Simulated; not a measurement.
## Ge3H (hydrogen-terminated (111) film, 6 layers): band gap by G0W0 on PBEsol

Wanted: the gap of Ge3H (hydrogen-terminated (111) film, 6 layers) with a many-body correction, and the time that it takes.

Method: PBEsol, then G0W0 on it, plane waves, PAW.

This is a report of a sequence of runs, with most program output left out.

In doubt: masses and optical values from hybrid runs of this build are listed as unsure (in some of the runs), which bears on the screening that GW takes from such a start.

## 1. Starting point

The cell holds 8 atoms: 6 Ge and 2 H. Cell: a = 4.001 Å, b = 4.001 Å, c = 48.100 Å, α = 90.0°, β = 90.0°, γ = 120.0°. It derives from Ge. Vacuum lies along c.

As a file:

```cif
data_structure
_symmetry_space_group_name_H-M 'P 1'
_symmetry_Int_Tables_number 1
_cell_length_a 4.0008
_cell_length_b 4.0008
_cell_length_c 48.1000
_cell_angle_alpha 90.000
_cell_angle_beta 90.000
_cell_angle_gamma 120.000
_cell_volume 666.76
loop_
_atom_site_label
_atom_site_type_symbol
_atom_site_fract_x
_atom_site_fract_y
_atom_site_fract_z
_atom_site_occupancy
Ge1 Ge 0.33333 0.66667 0.42360 1
Ge2 Ge 0.00000 0.00000 0.44058 1
Ge3 Ge 0.00000 0.00000 0.49151 1
Ge4 Ge 0.66667 0.33333 0.50849 1
Ge5 Ge 0.66667 0.33333 0.55942 1
Ge6 Ge 0.33333 0.66667 0.57640 1
H7 H 0.33333 0.66667 0.39137 1
H8 H 0.33333 0.66667 0.60863 1
```

The start is a generated structure, not a measured one. The Coulomb interaction is cut off across the vacuum.

The logs state that the PAW files were generated under PBE.

## 2. Relaxation

The structure is relaxed first.

This step: DFT, PBEsol, plane waves, PAW; PAW set soft_1.

Contents of input.yaml:

```yaml
crystal:
  lattice:
    - [4.000810168, 0.0, 0.0]
    - [-2.000405084, 3.4648032412, 0.0]
    - [0.0, 0.0, 48.1]
  atoms:
    - { symbol: Ge, position: [0.333333333, 0.666666667, 0.4235971143] }
    - { symbol: Ge, position: [0.0, 0.0, 0.4405755333] }
    - { symbol: Ge, position: [0.0, 0.0, 0.4915107901] }
    - { symbol: Ge, position: [0.666666667, 0.333333333, 0.5084892099] }
    - { symbol: Ge, position: [0.666666667, 0.333333333, 0.5594244667] }
    - { symbol: Ge, position: [0.333333333, 0.666666667, 0.5764028857] }
    - { symbol: H, position: [0.333333333, 0.666666667, 0.3913725824] }
    - { symbol: H, position: [0.333333333, 0.666666667, 0.6086274176] }
  periodic: [true, true, false]
kpoints:
  mp_grid: { grid: [6, 6, 1] }
hamiltonian:
  xc: pbesol
  pseudopotentials: { kind: paw, paw: { folder: soft_1 }, xc_functional: pbe }
scf:
  occupations: { method: fermi_dirac, width: 0.02 }
relax:
  f_tol: 0.02
  max_steps: 100
```

Started as:

```sh
$ dft run input.yaml --threads 3 --pin off --max-ram 92160MiB --backend cuda --events-out ev --progress --plain --runs-dir out --devices 1 --max-vram 13GiB
```

The job ended after 13 s (1 × NVIDIA H100 80GB HBM3 (shared by 6 runs) with 3 threads of AMD EPYC 7R13 (Zen 3), shared host; peak memory 1 GiB).

Relaxation path:

```
step  energy less that of the first step (eV)  largest force component (eV/Å)
   1                                   0.0000                          0.2688
   2                                  -0.0068                          0.1008
   3                                  -0.0091                          0.0073
   4                                  -0.0091                          0.0073
```

The run keeps the 12 symmetry operations that it works with, so distortions that break them were not tested.

The atoms that moved most (Å):

```
atom     dx     dy      dz  length
 Ge1  0.000  0.000   0.042   0.042
 Ge6  0.000  0.000  -0.042   0.042
  H7  0.000  0.000   0.039   0.039
  H8  0.000  0.000  -0.039   0.039
 Ge5  0.000  0.000  -0.007   0.007
 Ge2  0.000  0.000   0.007   0.007
```

## 3. The PBEsol band structure

Levels along a band path and on the mesh show where this functional puts the band edges.

The cell differs from the one that the last finished run ended in (c 48.100 → 43.900 Å).

Contents of input.yaml:

```yaml
crystal:
  lattice:
    - [4.000810168, 0.0, 0.0]
    - [-2.000405084, 3.4648032412, 0.0]
    - [0.0, 0.0, 43.9]
  atoms:
    - { symbol: Ge, position: [0.3333333333, 0.6666666667, 0.4172375735] }
    - { symbol: Ge, position: [0.0, 0.0, 0.4350418714] }
    - { symbol: Ge, position: [0.0, 0.0, 0.4906877704] }
    - { symbol: Ge, position: [0.6666666667, 0.3333333333, 0.5093122296] }
    - { symbol: Ge, position: [0.6666666667, 0.3333333333, 0.5649581286] }
    - { symbol: Ge, position: [0.3333333333, 0.6666666667, 0.5827624265] }
    - { symbol: H, position: [0.3333333333, 0.6666666667, 0.3818705692] }
    - { symbol: H, position: [0.3333333333, 0.6666666667, 0.6181294308] }
  periodic: [true, true, false]
kpoints:
  mp_grid: { grid: [6, 6, 1] }
  band_path:
    path:
      - [0, 0, 0]
      - [0.5, 0, 0]
      - [0.3333333333333, 0.3333333333333, 0]
      - [0, 0, 0]
    npoints: 10
hamiltonian:
  xc: pbesol
  pseudopotentials: { kind: paw, paw: { folder: soft_1 }, xc_functional: pbe }
scf:
  occupations: { method: fermi_dirac, width: 0.02 }
  n_extra_bands: 6
output:
  eigenvalues: true
  forces: true
  stress: true
  write_density: true
  write_potential: true
  elf: true
  volumetric_format: npy
```

Wall time 14 s (1 × NVIDIA H100 80GB HBM3 (shared by 6 runs) with 3 threads); peak memory 1.1 GiB.

Numbers from this step:

* filled bands: 43
* gap: 0.4783 eV
* valence top at: Γ
* conduction bottom at: Γ
* least direct gap: 0.4783 eV
* cell height: 43.90 Å
* thickness between outer atoms: 10.37 Å
* ionisation potential (top face): 4.400 eV
* electron affinity (top face): 3.922 eV

Over mesh and path the gap is 0.478 eV, direct, at k = Γ. The program's warnings for this run: xc potential rough in thin density.

Electronic bands along the path, in eV, zero at the top of the highest nominally filled band:

```
  point  band 40  band 41  band 42  band 43  band 44  band 45  band 46  band 47
      Γ    -0.57    -0.57     0.00     0.00     0.48     0.84     0.88     2.93
halfway    -2.02    -1.49    -1.41    -0.84     1.50     1.57     1.90     3.05
      M    -2.65    -2.12    -1.99    -1.45     1.05     1.22     1.57     1.78
halfway    -3.18    -3.02    -2.39    -1.94     1.97     2.33     2.84     3.00
      K    -3.70    -3.11    -2.36    -2.36     2.43     2.43     2.60     4.43
halfway    -2.51    -2.11    -2.05    -1.22     2.48     2.63     2.90     3.28
      Γ    -0.57    -0.57     0.00     0.00     0.48     0.84     0.88     2.93
```

ELF in the ca plane at fractional y = 0.667, with atoms of Ge and H within 0.2 Å of it. It is the smooth field of the valence electrons, not physical close to the nuclei.

Ten even steps from '0' (0.00 × 1e-1) to '9' (9.99 × 1e-1), each cell a mean:
```
00000000000000000000001245543223467764322345
00000000000000000000000234443333567765333344
00000000000000000000001245543223467764323345
00000000000000000233322356653212356653212356
00000000000000014788864445653101123321001356
00000000000000148999996323453100011100001354
00000000000000269999996222343100000000001342
00000000000000269999996222343100000000001342
00000000000000158999996322443100001100001344
00000000000000025899874445553100123321001355
00000000000000001244322356653212355543112356
```
Columns run along c (16.0 Å, from fractional 0.22 to 0.58 of the cell), rows up along a (4.0 Å). Atoms in or near the plane, at fractional coordinates: Ge at (0.42, 0.33), H at (0.38, 0.33).

Electrostatic potential energy in the ca plane at fractional y = 0.667, with atoms of Ge and H within 0.2 Å of it. With pseudopotentials it is smooth inside the atoms' cores, unlike the true potential.

Ten even steps from '0' (-26 eV) to '9' (0 eV), each cell a mean:
```
87788988777788988778899999999999999999999999
87778988766678988778899999999999999999999999
87788988777788988778899999999999999999999999
77889998888889998877789999999999999999999999
35789999988999998864357999999999999999999999
00589999999999998610005778999999999999999999
10279999999999998400102204899999999999999999
10279999999999998400101204899999999999999999
00489999999999998610004668999999999999999999
24789999999999998753247899999999999999999999
77889998888889998877789999999999999999999999
```
Columns run along c (16.0 Å, from fractional 0.42 to 0.78 of the cell; values clipped at the 3rd and 97th percentile), rows up along a (4.0 Å). Atoms in or near the plane, at fractional coordinates: Ge at (0.58, 0.33), H at (0.62, 0.33).

## 4. One-shot GW

G0W0 replaces the xc potential by a self-energy built once from the orbitals of the start. Levels are corrected in the window of bands that the input names, at points of the mesh.

This step: G0W0 on PBEsol, plane waves, PAW; PAW set soft_1.

input.yaml, the sections that differ from step 3:

```yaml
kpoints:
  mp_grid: { grid: [6, 6, 1] }
scf:
  occupations: { method: fixed }
  convergence: { dr2_threshold: 1.0e-10 }
gw:
  n_empty_bands: 897
  ecut_chi: 75.0
  qp_bands: [v2, c2]
  qp_kpoints: band_edges
  screening: { model: contour_deformation }
# crystal, hamiltonian: as in step 3
# output: removed
```

It took 69 s on 1 × NVIDIA H100 80GB HBM3 (shared by 6 runs) with 3 threads; peak memory 3.6 GiB; 1.7 min of CPU time.

This step gave:

```
bands summed                                    : 940
plane waves in the screening matrix             : 871
q-points in the mesh                            : 36
G0W0 gap over the corrected points              : 1.154 eV
k of the valence top                            : 0, 0, 0
k of the conduction bottom                      : 0, 0, 0
starting gap on the mesh                        : 0.4783 eV
Z at the valence top                            : 0.7180
Z at the conduction bottom                      : 0.7235
least direct G0W0 gap over the corrected points : 1.154 eV
```

Over 5 of 7 irreducible mesh points the G0W0 gap is 1.154 eV, direct, at k = Γ. The PBEsol gap of this run on the mesh is 0.478 eV. The two states that bound the G0W0 gap lie that far apart at the start, so the correction of the gap is 1.154 − 0.478 = +0.676 eV.

Labels follow the order of the start: v1 is the top filled band, c1 the lowest empty one; levels that stay degenerate share a row, the window can cut a multiplet, doubted levels are not marked in this list, bands outside the window were not corrected, and the list may be a part of the corrected levels. Levels before and after the correction, in eV, zero at the valence-band top of each column:

```
           conduction bottom  valence top
Kohn-Sham               0.48         0.00
     G0W0               1.15         0.00
```

```
             level  occupation  energy (eV)
Kohn-Sham  Γ v2-v1           2        0.000
Kohn-Sham     Γ c1           0        0.478
Kohn-Sham     Γ c2           0        0.839
     G0W0  Γ v2-v1           2        0.000
     G0W0     Γ c1           0        1.154
     G0W0     Γ c2           0        1.529
```

The parts of the quasiparticle energy for the two states that bound the G0W0 gap, in eV on the run's own scale (QP = start + Σx + Σc − Vxc, with Σc at the quasiparticle energy):

```
             edge  k  band   start       Σx      Σc      Vxc      Z      QP
      valence top  Γ    42  −4.400  −15.305   0.730  −14.312  0.718  −4.662
conduction bottom  Γ    44  −3.922  −10.230  −3.353  −13.996  0.724  −3.509
```

## 5. Spin-orbit coupling in PBEsol

This run has two-component orbitals with spin-orbit coupling.

This step: DFT, PBEsol with spin-orbit coupling, plane waves, PAW; PAW set soft_1.

input.yaml: that of step 4 with these lines changed.

```diff
@@ -17,13 +17,17 @@
   mp_grid: { grid: [6, 6, 1] }
+  band_path:
+    path: [[0.0, 0.0, 0.0], [0.5, 0.0, 0.0], [0.3333333333, 0.3333333333, 0.0]]
+    npoints: 1
 hamiltonian:
   xc: pbesol
-  pseudopotentials: { kind: paw, paw: { folder: soft_1 }, xc_functional: pbe }
+  pseudopotentials: { kind: paw_fr, paw: { folder: soft_1 }, xc_functional: pbe }
 scf:
-  occupations: { method: fixed }
-  convergence: { dr2_threshold: 1.0e-10 }
-gw:
-  n_empty_bands: 897
-  ecut_chi: 75.0
-  qp_bands: [v2, c2]
-  qp_kpoints: band_edges
-  screening: { model: contour_deformation }
+  occupations: { method: fermi_dirac, width: 0.02 }
+  n_extra_bands: 12
+magnetization:
+  noncollinear: true
+  spin_orbit: true
+output:
+  eigenvalues: true
+  forces: true
+  stress: true
```

Elapsed: 15 s, on 1 × NVIDIA H100 80GB HBM3 (shared by 6 runs) with 3 threads; peak memory 1.2 GiB; 10 s of CPU time.

This step gave:

- gap: 0.3823 eV
- valence top at: Γ
- conduction bottom at: Γ
- least direct gap: 0.3823 eV
- cell height: 43.90 Å
- thickness between outer atoms: 10.37 Å
- ionisation potential (top face): 4.302 eV
- electron affinity (top face): 3.920 eV

Over mesh and listed points the gap is 0.382 eV, direct, at k = Γ. PBEsol+SOC against PBEsol: 0.382 − 0.478 = −0.096 eV, with the same mesh, set of files (read in its fully relativistic form for the spin-orbit run) and cutoff, and both edges at the same k points. The spin-orbit run sees mesh and listed points alone, so its gap is an upper bound: the coupling can move an edge off these points, and the change over the zone, its sign included where it is small, is not known.

## 6. Side by side

Each gap is the least one over the points named; times are wall times on shared hosts, not benchmarks. A G0W0 time includes the run's own self-consistent start. Runs with listed points see these and the mesh alone, so an edge that moves elsewhere is missed. Rows marked * are further runs, not shown as steps, whose inputs differ from the G0W0 step on the same start in the columns given; solver thresholds can differ too.

```
       level   mesh       files, cutoff  bands summed, screening                          points  gap (eV)  valence top  conduction bottom  least direct gap (eV)  time
      PBEsol  6×6×1  soft_1 PAW, 420 eV                        -                   mesh and path     0.478            Γ                  Γ                  0.478  14 s
  PBEsol+SOC  6×6×1  soft_1 PAW, 420 eV                        -          mesh and listed points     0.382            Γ                  Γ                  0.382  15 s
G0W0@PBEsol*  6×6×1  soft_1 PAW, 420 eV               405, 41 eV  5 of 7 irreducible mesh points     1.069            Γ                  Γ                  1.069  41 s
 G0W0@PBEsol  6×6×1  soft_1 PAW, 420 eV               940, 75 eV  5 of 7 irreducible mesh points     1.154            Γ                  Γ                  1.154  69 s
```

## 7. Summary of results

* PBEsol gap over mesh and path: 0.478 eV, direct, at k = Γ
* G0W0@PBEsol gap over 5 of 7 irreducible mesh points: 1.154 eV, direct, at k = Γ
* PBEsol+SOC gap over mesh and listed points: 0.382 eV
* GW settings: 6×6×1 mesh, 897 empty bands, screening to 75 eV, PAW set soft_1 files
* known limits: finite bands, screening cutoff and k mesh; no spin-orbit coupling in G0W0

**Reading.** Over 5 of 7 irreducible mesh points the G0W0 gap is 1.154 eV, direct, at k = Γ. The PBEsol gap of this run on the mesh is 0.478 eV. The two states that bound the G0W0 gap lie that far apart at the start, so the correction of the gap is 1.154 − 0.478 = +0.676 eV. The valence state moves by −4.662 − (−4.400) = −0.262 eV and the conduction state by −3.509 − (−3.922) = +0.413 eV, on the run's own scale; with 405 bands the edge states move by +0.071 and +0.662 eV, so the split between the edges depends on the bands and cutoff. Both edges that PBEsol shows over mesh and path lie at k points where levels were corrected. Levels at other points were not corrected, so a lower G0W0 gap elsewhere in the zone is not ruled out. From 405 bands and 41 eV to 940 bands and 75 eV the gap moves by 1.154 − 1.069 = +0.085 eV; bands and screening cutoff rise together, so their parts are not told apart. Two runs can't test a law of convergence, so the limit is not known. G0W0 on other starts in this series, not shown as steps and not all at these settings: 1.616 eV on HSE06 (6×6×1, soft_1 PAW, 460 bands, 45 eV). PBEsol+SOC against PBEsol: 0.382 − 0.478 = −0.096 eV, with the same mesh, set of files (read in its fully relativistic form for the spin-orbit run) and cutoff, and both edges at the same k points. The spin-orbit run sees mesh and listed points alone, so its gap is an upper bound: the coupling can move an edge off these points, and the change over the zone, its sign included where it is small, is not known. What spin-orbit coupling does to the G0W0 levels was not computed, so no sum with the G0W0 gap is formed. The G0W0 runs are scalar-relativistic. No pair of G0W0 runs that differ in the mesh alone is shown (6×6×1 is a supercell whose nearest images lie 24 Å apart), so the error from the mesh is not known here. G0W0 is shown with one set of atomic data (soft_1 PAW), so the error from the files is not known here.

[Paths, hosts, dates, memory and timing lines, banners, echoed tables and standing remarks are left out of the program output.]

[Logs are printed without paths, hosts, clocks, repeated set-up lines and the standing remarks that a program may print on its own settings, such as how far it seeks lower states.]

[Runs of the session that timed out or met a known fault of the program may be left out.]

[Cells called generated may have been cut or substituted from an entry of the Crystallography Open Database or the Materials Project.]

[Hosts, paths, dates, database ids (printed as entryN), source tags and the programs' standing remarks are cut or masked in the printed files.]
